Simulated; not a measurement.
Planning a run of the program on NaScSe2 (I-III-VI2 or I-V-VI2 ordering, started on the rocksalt lattice) (P4/nmm). The input:

The structure was built from a prototype and need not be the compound's stable phase.

```yaml
crystal:
  lattice:
    - [4.0127046193, 0.0, 0.0]
    - [0.0, 4.0127046193, 0.0]
    - [0.0, 0.0, 11.6996061728]
  atoms:
    - { symbol: Na, position: [0.5, 0.0, 0.8880275922] }
    - { symbol: Se, position: [0.5, 0.0, 0.1513099222] }
    - { symbol: Na, position: [0.0, 0.5, 0.1119724078] }
    - { symbol: Se, position: [0.0, 0.5, 0.3944215244] }
    - { symbol: Sc, position: [0.5, 0.0, 0.3611485086] }
    - { symbol: Se, position: [0.5, 0.0, 0.6055784756] }
    - { symbol: Sc, position: [0.0, 0.5, 0.6388514914] }
    - { symbol: Se, position: [0.0, 0.5, 0.8486900778] }
kpoints:
  mp_grid: { grid: [4, 4, 2] }
  band_path:
    path:
      - [0.0, 0.0, 0.0]
      - [0.0, 0.5, 0.0]
      - [0.5, 0.5, 0.0]
      - [0.0, 0.0, 0.5]
      - [0.0, 0.5, 0.5]
      - [0.5, 0.5, 0.5]
      - [0.0, 0.4, 0.0]
    npoints: 1
hamiltonian:
  xc: hse06
scf:
  occupations: { method: fixed }
  n_extra_bands: 6
output:
  eigenvalues: true
  write_density: true
  write_potential: true
  elf: true
  volumetric_format: npy
```

```sh
dft run input.yaml --threads 4 --pin off --max-ram 17510MiB --backend cpu --events-out ev --progress --plain --runs-dir out
```

Q: Estimate wall time and host memory on 4 threads of Arm Neoverse V1, shared host.

It took 2.1 min; on shared hardware allow 62 s to 4.2 min. Peak host memory was 3.5 GiB. The sizes that set the cost: 3687 plane waves a state, 12 irreducible k points and 22 SCF cycles.

Exact exchange couples every pair of k points and filled bands, so it costs far more than a semilocal run.

[Paths, hosts, dates, memory and timing lines, banners, echoed tables and standing remarks are left out of the program output.]

[Logs are printed without paths, hosts, clocks, repeated set-up lines and the standing remarks that a program may print on its own settings, such as how far it seeks lower states.]

[Runs of the session that timed out or met a known fault of the program may be left out.]

[Cells called generated may have been cut or substituted from an entry of the Crystallography Open Database or the Materials Project.]

[Hosts, paths, dates, database ids (printed as entryN), source tags and the programs' standing remarks are cut or masked in the printed files.]
